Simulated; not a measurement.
# Ba on Zr(0001): change of the work function, part 2 of 5

Wanted: Δφ(θ) for Ba/Zr(0001), starting from the fcc site.

Plane-wave DFT, PBE, built-in PAW (the session's first sound run).

So far, work function, upper face (eV): step 2 (the clean slab) 4.17.

## (3) Adsorbate added, k-mesh 4×4×1, coverage 0.111 ML

System of this step: Ba/Zr(0001). The cell holds 37 atoms: 36 Zr and 1 Ba. Cell: a = 9.690 Å, b = 9.690 Å, c = 29.326 Å, α = 90.0°, β = 90.0°, γ = 60.0°. Vacuum lies along c.

The clean slab as it ended is repeated in the plane and the adsorbate is set on one face; the cell's size fixes the coverage, and the k-mesh shrinks with it to keep the sampling density about even. Adsorbate and upper layers relax, since the dipole depends on the height.

The input, input.yaml:

```yaml
crystal:
  lattice:
    - [9.69, 0.0, 0.0]
    - [4.845, 8.3917861626, 0.0]
    - [0.0, 0.0, 29.3260069831]
  atoms:
    - { symbol: Zr, position: [0.2222222222, 0.2222222222, 0.3068948325] }
    - { symbol: Zr, position: [0.0, 0.0, 0.3946222548] }
    - { symbol: Zr, position: [0.2222222222, 0.2222222222, 0.4857182193] }
    - { symbol: Zr, position: [0.0, 0.0, 0.56878766] }
    - { symbol: Zr, position: [0.2222222222, 0.5555555556, 0.3068948325] }
    - { symbol: Zr, position: [0.0, 0.3333333333, 0.3946222548] }
    - { symbol: Zr, position: [0.2222222222, 0.5555555556, 0.4857182193] }
    - { symbol: Zr, position: [0.0, 0.3333333333, 0.56878766] }
    - { symbol: Zr, position: [0.2222222222, 0.8888888889, 0.3068948325] }
    - { symbol: Zr, position: [0.0, 0.6666666667, 0.3946222548] }
    - { symbol: Zr, position: [0.2222222222, 0.8888888889, 0.4857182193] }
    - { symbol: Zr, position: [0.0, 0.6666666667, 0.56878766] }
    - { symbol: Zr, position: [0.5555555556, 0.2222222222, 0.3068948325] }
    - { symbol: Zr, position: [0.3333333333, 0.0, 0.3946222548] }
    - { symbol: Zr, position: [0.5555555556, 0.2222222222, 0.4857182193] }
    - { symbol: Zr, position: [0.3333333333, 0.0, 0.56878766] }
    - { symbol: Zr, position: [0.5555555556, 0.5555555556, 0.3068948325] }
    - { symbol: Zr, position: [0.3333333333, 0.3333333333, 0.3946222548] }
    - { symbol: Zr, position: [0.5555555556, 0.5555555556, 0.4857182193] }
    - { symbol: Zr, position: [0.3333333333, 0.3333333333, 0.56878766] }
    - { symbol: Zr, position: [0.5555555556, 0.8888888889, 0.3068948325] }
    - { symbol: Zr, position: [0.3333333333, 0.6666666667, 0.3946222548] }
    - { symbol: Zr, position: [0.5555555556, 0.8888888889, 0.4857182193] }
    - { symbol: Zr, position: [0.3333333333, 0.6666666667, 0.56878766] }
    - { symbol: Zr, position: [0.8888888889, 0.2222222222, 0.3068948325] }
    - { symbol: Zr, position: [0.6666666667, 0.0, 0.3946222548] }
    - { symbol: Zr, position: [0.8888888889, 0.2222222222, 0.4857182193] }
    - { symbol: Zr, position: [0.6666666667, 0.0, 0.56878766] }
    - { symbol: Zr, position: [0.8888888889, 0.5555555556, 0.3068948325] }
    - { symbol: Zr, position: [0.6666666667, 0.3333333333, 0.3946222548] }
    - { symbol: Zr, position: [0.8888888889, 0.5555555556, 0.4857182193] }
    - { symbol: Zr, position: [0.6666666667, 0.3333333333, 0.56878766] }
    - { symbol: Zr, position: [0.8888888889, 0.8888888889, 0.3068948325] }
    - { symbol: Zr, position: [0.6666666667, 0.6666666667, 0.3946222548] }
    - { symbol: Zr, position: [0.8888888889, 0.8888888889, 0.4857182193] }
    - { symbol: Zr, position: [0.6666666667, 0.6666666667, 0.56878766] }
    - { symbol: Ba, position: [0.1111111111, 0.1111111111, 0.6931051675] }
kpoints:
  mp_grid: { grid: [4, 4, 1] }
hamiltonian:
  xc: pbe
scf:
  occupations: { method: fermi_dirac, width: 0.1 }
  convergence: { dr2_threshold: 1.0e-08 }
efield:
  axis: 3
  dipole_correction: true
  ramp_position: 0.97
  ramp_width: 0.06
relax:
  f_tol: 0.02
  max_steps: 60
  constraints:
    - { sites: [0, 1, 4, 5, 8, 9, 12, 13, 16, 17, 20, 21, 24, 25, 28, 29, 32, 33] }
output:
  bader: true
  write_potential: true
  write_density: true
  volumetric_format: npy
```

On the command line:

```console
dft run input.yaml --threads 4 --pin off --max-ram 12288MiB --backend cpu --events-out ev --progress --plain --runs-dir out
```

Numbers of over 12 decimals in the logs are rounded to 6 here.

Log:

```text
[...]
Crystal: 37 atoms, lattice volume = 2384.686 Å³
Basis set: ecut = 420 eV, 46527 PW (Γ), exchange–correlation on 144×144×400 points (8 copies of the dense FFT grid, shifted against one another)
Bands: 266, of which v1, the nominal top of the filled ones, is band 221 counted from 1 (220 counted from 0)
Symmetry: 6 space group operations
[...]
k-points: 4 of 16 (time reversal used)
[...]
SCF iter   1: F=—  HF=-156552.738349 eV  |F-HF|=—  |Δ(HF+E_count)|=         —  Δρ=4.66e-3  dr2=1.17e1  ethr=1.77e-3  p=1.050 e·Å  D=7.97e-2 V/Å  ΔV_dip=-2.34 eV  dr2_dipole=7.61e0  V_vac-E_F(+/−)=1.82/4.15 eV  ⟨swp⟩=14.8  Hψ=5799  notcnv=0
[...]
SCF iter  10: F=-156552.412817 eV  HF=-156552.412817 eV  |F-HF|=3.17e-9  |Δ(HF+E_count)|=   8.36e-8  Δρ=3.79e-7  dr2=6.83e-9  ethr=2.26e-12  p=0.910 e·Å  D=6.91e-2 V/Å  ΔV_dip=-2.03 eV  dr2_dipole=2.02e-10  V_vac-E_F(+/−)=2.16/4.19 eV  ⟨swp⟩=13.5  Hψ=9212  notcnv=0
SCF 1 converged in 10 iterations: F = -156552.412817 eV  dr2 = 6.83e-9
[...]
relax step   1: F+E_penalty+E_count = -156552.41281697 eV  Δ(F+E_penalty+E_count) = +0.000e0 eV  max|allowed force component| = 1.214e0 eV/Å  Δτ_max = 0.0000 Å  (10 SCF iters, accepted)
[...]
SCF iter   1: F=—  HF=-156552.765888 eV  |F-HF|=—  |Δ(HF+E_count)|=         —  Δρ=2.36e-3  dr2=1.21e0  ethr=2.09e-4  p=0.910 e·Å  D=6.91e-2 V/Å  ΔV_dip=-2.03 eV  dr2_dipole=1.99e-1  V_vac-E_F(+/−)=2.17/4.19 eV  ⟨swp⟩=4.0  Hψ=4532  notcnv=0
[...]
eigensolver tolerance schedule calibrated: the retry pair's looser diagonalisation under-reported the residual by θ = 0.24 (0.20/decade); ethr = c·dr2/N_el runs at the constant in force after the calibration composes with the one it found (an armed cap, an earlier calibration), c = 2.4e-2
[...]
SCF iter   2: F=—  HF=-156552.696072 eV  |F-HF|=—  |Δ(HF+E_count)|=   6.98e-2  Δρ=1.18e-3  dr2=1.98e-1  ethr=6.68e-5  p=0.878 e·Å  D=6.66e-2 V/Å  ΔV_dip=-1.95 eV  dr2_dipole=1.33e-4  V_vac-E_F(+/−)=2.24/4.19 eV  ⟨swp⟩=3.0  Hψ=2034  notcnv=0
[...]
SCF iter   9: F=-156552.680295 eV  HF=-156552.680295 eV  |F-HF|=9.02e-10  |Δ(HF+E_count)|=   7.05e-8  Δρ=3.27e-7  dr2=8.89e-9  ethr=1.00e-12  p=0.885 e·Å  D=6.71e-2 V/Å  ΔV_dip=-1.97 eV  dr2_dipole=9.06e-10  V_vac-E_F(+/−)=2.22/4.19 eV  ⟨swp⟩=17.2  Hψ=10665  notcnv=0
SCF 2 converged in 9 iterations: F = -156552.680295 eV  dr2 = 8.89e-9
[...]
relax step   2: F+E_penalty+E_count = -156552.68029520 eV  Δ(F+E_penalty+E_count) = -2.675e-1 eV  max|allowed force component| = 1.032e0 eV/Å  Δτ_max = 0.1966 Å  (9 SCF iters, accepted)
SCF iter   1: F=—  HF=-156552.898375 eV  |F-HF|=—  |Δ(HF+E_count)|=         —  Δρ=1.72e-3  dr2=1.43e0  ethr=1.47e-3  p=0.885 e·Å  D=6.71e-2 V/Å  ΔV_dip=-1.97 eV  dr2_dipole=4.86e-1  V_vac-E_F(+/−)=2.23/4.20 eV  ⟨swp⟩=9.5  Hψ=3374  notcnv=0
[...]
SCF iter   9: F=-156552.858186 eV  HF=-156552.858186 eV  |F-HF|=1.16e-9  |Δ(HF+E_count)|=   3.46e-8  Δρ=3.26e-7  dr2=7.49e-9  ethr=2.26e-12  p=0.827 e·Å  D=6.27e-2 V/Å  ΔV_dip=-1.84 eV  dr2_dipole=6.77e-10  V_vac-E_F(+/−)=2.35/4.19 eV  ⟨swp⟩=21.2  Hψ=11637  notcnv=0
SCF 3 converged in 9 iterations: F = -156552.858186 eV  dr2 = 7.49e-9
relax step   3: F+E_penalty+E_count = -156552.85818554 eV  Δ(F+E_penalty+E_count) = -1.779e-1 eV  max|allowed force component| = 5.410e-1 eV/Å  Δτ_max = 0.1999 Å  (9 SCF iters, accepted)
[...]
relax step   4: F+E_penalty+E_count = -156552.93320603 eV  Δ(F+E_penalty+E_count) = -7.502e-2 eV  max|allowed force component| = 6.277e-2 eV/Å  Δτ_max = 0.1978 Å  (9 SCF iters, accepted)
[...]
relax step   5: F+E_penalty+E_count = -156552.94118320 eV  Δ(F+E_penalty+E_count) = -7.977e-3 eV  max|allowed force component| = 3.147e-2 eV/Å  Δτ_max = 0.0640 Å  (9 SCF iters, accepted)
SCF iter   1: F=—  HF=-156552.944605 eV  |F-HF|=—  |Δ(HF+E_count)|=         —  Δρ=2.12e-4  dr2=1.03e-2  ethr=1.27e-5  p=0.757 e·Å  D=5.75e-2 V/Å  ΔV_dip=-1.69 eV  dr2_dipole=5.27e-4  V_vac-E_F(+/−)=2.51/4.19 eV  ⟨swp⟩=9.8  Hψ=2980  notcnv=0
[...]
SCF iter   7: F=-156552.942000 eV  HF=-156552.942000 eV  |F-HF|=3.84e-9  |Δ(HF+E_count)|=   3.18e-8  Δρ=3.00e-7  dr2=4.77e-9  ethr=2.26e-12  p=0.759 e·Å  D=5.76e-2 V/Å  ΔV_dip=-1.69 eV  dr2_dipole=1.30e-11  V_vac-E_F(+/−)=2.50/4.19 eV  ⟨swp⟩=10.8  Hψ=9192  notcnv=0
SCF 6 converged in 7 iterations: F = -156552.942000 eV  dr2 = 4.77e-9
relax step   6: F+E_penalty+E_count = -156552.94199961 eV  Δ(F+E_penalty+E_count) = -8.164e-4 eV  max|allowed force component| = 1.397e-2 eV/Å  Δτ_max = 0.0056 Å  (7 SCF iters, accepted)
NSCF: frozen V_eff on 4 k-points
the search or the solves at the SCF's close seem to have found levels that the self-consistency loop had missed (the run counts 1). By its estimate they hold 2.48e-7 electrons. The energies and the density leave them out; if the run goes on with those levels, later outputs use occupations computed again with them
[...]
SCF converged after 7 iterations
Free energy (F): -156552.942000 eV
[...]
Internal energy: -156550.972275 eV  (E = F + TS)
E sigma→0 (E₀):  -156551.957137 eV
Entropy (-TS):   -1.969725 eV (-53.236 meV/atom)
Fermi energy:    3.067985 eV
Dipole field:    D = 0.057612 V/Å  (p = 0.759250 e·Å, saw-weighted, corrected)
Work function:   Φ+ = 2.5010 eV   Φ− = 4.1906 eV
[...]
--- Forces (eV/Å), atoms counted from 1 ---
  atom   1  Zr    -0.01676553    -0.00967958     0.41918247
  atom   2  Zr    -0.01712741    -0.00988851    -0.53518695
  atom   3  Zr    -0.00485982    -0.00280582    -0.00145161
  atom   4  Zr    -0.00326553    -0.00188536     0.00233910
  atom   5  Zr    -0.00962124     0.00555482     0.45875934
  atom   6  Zr     0.00000000     0.01977703    -0.53518695
  atom   7  Zr    -0.00257244     0.00148520     0.00521658
  atom   8  Zr     0.00000000     0.00377071     0.00233910
  atom   9  Zr    -0.00000000     0.01935916     0.41918247
  atom  10  Zr     0.04371808    -0.02524065    -0.36537805
  atom  11  Zr    -0.00000000     0.00561164    -0.00145161
  atom  12  Zr    -0.00875914     0.00505709     0.00116305
  atom  13  Zr     0.00000000    -0.01110965     0.45875934
  atom  14  Zr     0.01712741    -0.00988851    -0.53518695
  atom  15  Zr     0.00000000    -0.00297040     0.00521658
  atom  16  Zr     0.00326553    -0.00188536     0.00233910
  atom  17  Zr     0.00962124     0.00555482     0.45875934
  atom  18  Zr     0.05005227     0.02889769    -0.42180585
  atom  19  Zr     0.00257244     0.00148520     0.00521658
  atom  20  Zr    -0.01209990    -0.00698588    -0.00356819
  atom  21  Zr    -0.00729730     0.00421310     0.44047602
  atom  22  Zr    -0.00000000    -0.05779539    -0.42180585
  atom  23  Zr    -0.00030239     0.00017458    -0.00259351
  atom  24  Zr     0.00000000     0.01397177    -0.00356819
  atom  25  Zr     0.01676553    -0.00967958     0.41918247
  atom  26  Zr    -0.00000000     0.05048130    -0.36537805
  atom  27  Zr     0.00485982    -0.00280582    -0.00145161
  atom  28  Zr    -0.00000000    -0.01011418     0.00116305
  atom  29  Zr     0.00000000    -0.00842619     0.44047602
  atom  30  Zr    -0.05005227     0.02889769    -0.42180585
  atom  31  Zr     0.00000000    -0.00034917    -0.00259351
  atom  32  Zr     0.01209990    -0.00698588    -0.00356819
  atom  33  Zr     0.00729730     0.00421310     0.44047602
  atom  34  Zr    -0.04371808    -0.02524065    -0.36537805
  atom  35  Zr     0.00030239     0.00017458    -0.00259351
  atom  36  Zr     0.00875914     0.00505709     0.00116305
  atom  37  Ba    -0.00000000    -0.00000000     0.00852488
  max |Σ_I F_I| component: 1.79e-5 eV/Å
--- Band table (eV) ---
  k-point 0: bands = [... 217 lower, 3.1216, 3.1561, 3.1561, 3.1735, 3.1958, 3.1958, 3.1973, 3.1973, ... 41 higher]
  k-point 1: bands = [... 217 lower, 2.9656, 2.9737, 2.9953, 3.0239, 3.0554, 3.0980, 3.2074, 3.2155, ... 41 higher]
  k-point 2: bands = [... 217 lower, 2.9523, 2.9528, 3.0462, 3.0760, 3.1055, 3.1070, 3.1158, 3.1456, ... 41 higher]
  k-point 3: bands = [... 217 lower, 2.9117, 2.9982, 3.0009, 3.0214, 3.0494, 3.0596, 3.0945, 3.1186, ... 41 higher]
--- Relaxed structure (6 steps of the walk, 6 accepted, 0 SCFs on fresh bases) ---
  F+E_penalty+E_count = -156552.94199961 eV   max|allowed force component| = 1.397e-2 eV/Å
  atoms:
    - { symbol: Zr, position: [0.222222, 0.222222, 0.3068948325] }
    - { symbol: Zr, position: [1.1111101403313757e-11, 1.1111101403313758e-11, 0.3946222548] }
    - { symbol: Zr, position: [0.223831, 0.223831, 0.483423] }
    - { symbol: Zr, position: [0.00125907, 0.00125907, 0.565736] }
    - { symbol: Zr, position: [0.222222, 0.555556, 0.3068948325] }
    - { symbol: Zr, position: [1.1111084274872951e-11, 0.333333, 0.3946222548] }
    - { symbol: Zr, position: [0.220828, 0.556253, 0.487674] }
    - { symbol: Zr, position: [0.00125907, 0.330815, 0.565736] }
    - { symbol: Zr, position: [0.222222, 0.888889, 0.3068948325] }
    - { symbol: Zr, position: [-2.2222279572048365e-11, 0.666667, 0.3946222548] }
    - { symbol: Zr, position: [0.223831, 0.885672, 0.483423] }
    - { symbol: Zr, position: [-0.00142072, 0.667377, 0.571774] }
    - { symbol: Zr, position: [0.555556, 0.222222, 0.3068948325] }
    - { symbol: Zr, position: [0.333333, 1.1111101403313758e-11, 0.3946222548] }
    - { symbol: Zr, position: [0.556253, 0.220828, 0.487674] }
    - { symbol: Zr, position: [0.330815, 0.00125907, 0.565736] }
    - { symbol: Zr, position: [0.555556, 0.555556, 0.3068948325] }
    - { symbol: Zr, position: [0.333333, 0.333333, 0.3946222548] }
    - { symbol: Zr, position: [0.556253, 0.556253, 0.487674] }
    - { symbol: Zr, position: [0.329885, 0.329885, 0.571280] }
    - { symbol: Zr, position: [0.555556, 0.888889, 0.3068948325] }
    - { symbol: Zr, position: [0.333333, 0.666667, 0.3946222548] }
    - { symbol: Zr, position: [0.560527, 0.886403, 0.485231] }
    - { symbol: Zr, position: [0.329885, 0.673563, 0.571280] }
    - { symbol: Zr, position: [0.888889, 0.222222, 0.3068948325] }
    - { symbol: Zr, position: [0.666667, -2.2222234688031943e-11, 0.3946222548] }
    - { symbol: Zr, position: [0.885672, 0.223831, 0.483423] }
    - { symbol: Zr, position: [0.667377, -0.00142072, 0.571774] }
    - { symbol: Zr, position: [0.888889, 0.555556, 0.3068948325] }
    - { symbol: Zr, position: [0.666667, 0.333333, 0.3946222548] }
    - { symbol: Zr, position: [0.886403, 0.560527, 0.485231] }
    - { symbol: Zr, position: [0.673563, 0.329885, 0.571280] }
    - { symbol: Zr, position: [0.888889, 0.888889, 0.3068948325] }
    - { symbol: Zr, position: [0.666667, 0.666667, 0.3946222548] }
    - { symbol: Zr, position: [0.886403, 0.886403, 0.485231] }
    - { symbol: Zr, position: [0.667377, 0.667377, 0.571774] }
    - { symbol: Ba, position: [0.111111, 0.111111, 0.670785] }
--- Bader charges: 37 sites ---
  site symbol  charge [e]  shift [e]
     0     Zr     -0.0624     0.0000
     1     Zr      0.0828     0.0000
     2     Zr      0.0730     0.0000
     3     Zr     -0.3108     0.0000
     4     Zr     -0.0608     0.0000
     5     Zr      0.0828     0.0000
     6     Zr      0.1422     0.0000
     7     Zr     -0.3108     0.0000
     8     Zr     -0.0624     0.0000
     9     Zr      0.0509     0.0000
    10     Zr      0.0731     0.0000
    11     Zr     -0.1556     0.0000
    12     Zr     -0.0608     0.0000
    13     Zr      0.0827     0.0000
    14     Zr      0.1422     0.0000
    15     Zr     -0.3108     0.0000
    16     Zr     -0.0608     0.0000
    17     Zr      0.0473     0.0000
    18     Zr      0.1422     0.0000
    19     Zr     -0.1390     0.0000
    20     Zr     -0.0624     0.0000
    21     Zr      0.0473     0.0000
    22     Zr      0.0879     0.0000
    23     Zr     -0.1390     0.0000
    24     Zr     -0.0624     0.0000
    25     Zr      0.0509     0.0000
    26     Zr      0.0730     0.0000
    27     Zr     -0.1556     0.0000
    28     Zr     -0.0624     0.0000
    29     Zr      0.0473     0.0000
    30     Zr      0.0879     0.0000
    31     Zr     -0.1390     0.0000
    32     Zr     -0.0624     0.0000
    33     Zr      0.0509     0.0000
    34     Zr      0.0879     0.0000
    35     Zr     -0.1556     0.0000
    36     Ba      0.9207     0.0000
  estimated error of the sums over rays = 6.4e-4 e
```

The job ended after 20 min (4 threads of Arm Neoverse V1, shared host; peak memory 10 GiB).

Relaxation path:

```tsv
step	energy less that of the first step (eV)	largest force component (eV/Å)
1	0.0000	1.2139
2	-0.2675	1.0319
3	-0.4454	0.5410
4	-0.5204	0.0628
5	-0.5284	0.0315
6	-0.5292	0.0140
```

Forces are held to the 6 operations that the run works with; a distortion that breaks them can't arise in this run.

The atoms that moved most (Å):

```tsv
atom	dx	dy	dz	length
Ba37	0.000	0.000	-0.655	0.655
Zr20	-0.050	-0.029	0.073	0.093
Zr32	0.050	-0.029	0.073	0.093
Zr24	0.000	0.058	0.073	0.093
Zr16	-0.018	0.011	-0.089	0.092
Zr8	0.000	-0.021	-0.089	0.092
Zr4	0.018	0.011	-0.089	0.092
Zr12	-0.010	0.006	0.088	0.088
```

The relaxed structure:

```cif
data_structure
_symmetry_space_group_name_H-M 'P 1'
_symmetry_Int_Tables_number 1
_cell_length_a 9.6900
_cell_length_b 9.6900
_cell_length_c 29.3260
_cell_angle_alpha 90.000
_cell_angle_beta 90.000
_cell_angle_gamma 60.000
_cell_volume 2384.69
loop_
_atom_site_label
_atom_site_type_symbol
_atom_site_fract_x
_atom_site_fract_y
_atom_site_fract_z
_atom_site_occupancy
Zr1 Zr 0.22222 0.22222 0.30689 1
Zr2 Zr 0.00000 0.00000 0.39462 1
Zr3 Zr 0.22383 0.22383 0.48342 1
Zr4 Zr 0.00126 0.00126 0.56574 1
Zr5 Zr 0.22222 0.55556 0.30689 1
Zr6 Zr 0.00000 0.33333 0.39462 1
Zr7 Zr 0.22083 0.55625 0.48767 1
Zr8 Zr 0.00126 0.33082 0.56574 1
Zr9 Zr 0.22222 0.88889 0.30689 1
Zr10 Zr 0.00000 0.66667 0.39462 1
Zr11 Zr 0.22383 0.88567 0.48342 1
Zr12 Zr 0.99858 0.66738 0.57177 1
Zr13 Zr 0.55556 0.22222 0.30689 1
Zr14 Zr 0.33333 0.00000 0.39462 1
Zr15 Zr 0.55625 0.22083 0.48767 1
Zr16 Zr 0.33082 0.00126 0.56574 1
Zr17 Zr 0.55556 0.55556 0.30689 1
Zr18 Zr 0.33333 0.33333 0.39462 1
Zr19 Zr 0.55625 0.55625 0.48767 1
Zr20 Zr 0.32989 0.32989 0.57128 1
Zr21 Zr 0.55556 0.88889 0.30689 1
Zr22 Zr 0.33333 0.66667 0.39462 1
Zr23 Zr 0.56053 0.88640 0.48523 1
Zr24 Zr 0.32989 0.67356 0.57128 1
Zr25 Zr 0.88889 0.22222 0.30689 1
Zr26 Zr 0.66667 0.00000 0.39462 1
Zr27 Zr 0.88567 0.22383 0.48342 1
Zr28 Zr 0.66738 0.99858 0.57177 1
Zr29 Zr 0.88889 0.55556 0.30689 1
Zr30 Zr 0.66667 0.33333 0.39462 1
Zr31 Zr 0.88640 0.56053 0.48523 1
Zr32 Zr 0.67356 0.32989 0.57128 1
Zr33 Zr 0.88889 0.88889 0.30689 1
Zr34 Zr 0.66667 0.66667 0.39462 1
Zr35 Zr 0.88640 0.88640 0.48523 1
Zr36 Zr 0.66738 0.66738 0.57177 1
Ba37 Ba 0.11111 0.11111 0.67079 1
```

This step gave:

| Item | Value |
| --- | --- |
| energy at zero smearing | -156551.9571 eV |
| work function, upper face | 2.501 eV |
| work function, lower face | 4.191 eV |
| dipole along the normal | 0.7592 e·Å |
| step between the vacuum levels | -1.690 eV |

Running mean over 2.573 Å of the planar mean; the ramp of the sawtooth is left out. The electron's electrostatic potential energy less the Fermi level by z:

```tsv
z (Å)	electron's electrostatic potential energy less the Fermi level (eV)
3.5	4.19
4.0	4.19
4.5	4.18
5.0	4.16
5.5	4.10
6.0	3.93
6.5	3.44
7.0	2.14
7.5	-0.994
8.0	-5.12
8.5	-7.75
9.0	-8.44
9.5	-8.42
10.0	-8.32
10.5	-8.28
11.0	-8.29
11.5	-8.28
12.0	-8.17
12.5	-7.83
13.0	-7.67
13.5	-7.95
14.0	-8.26
14.5	-8.48
15.0	-8.88
15.5	-9.11
16.0	-8.86
16.5	-8.55
17.0	-8.12
17.5	-6.50
18.0	-3.16
18.5	0.0215
19.0	1.33
19.5	1.56
20.0	1.53
20.5	1.62
21.0	1.88
21.5	2.19
22.0	2.39
22.5	2.46
23.0	2.48
23.5	2.49
24.0	2.50
24.5	2.50
25.0	2.50
25.5	2.50
26.0	2.50
```

The relaxation took 6 steps and lowered the energy by 0.53 eV; the largest force on the free atoms ends at 0.014 eV/Å.

The covered face has 2.50 eV, -1.67 eV against the clean one; the bare back face has moved by +0.01 eV, a measure of how thin the slab is.

[end of part 2 of 5]

[Logs are printed without paths, hosts, clocks, repeated set-up lines and the standing remarks that a program may print on its own settings, such as how far it seeks lower states.]

[Hosts, paths, dates, database ids (printed as entryN), source tags and the programs' standing remarks are cut or masked in the printed files.]

[Maps of the electrostatic potential energy from the program leave out the sawtooth potential of an applied field or a dipole correction, so their vacuum need not be flat; planar profiles and work functions include it.]
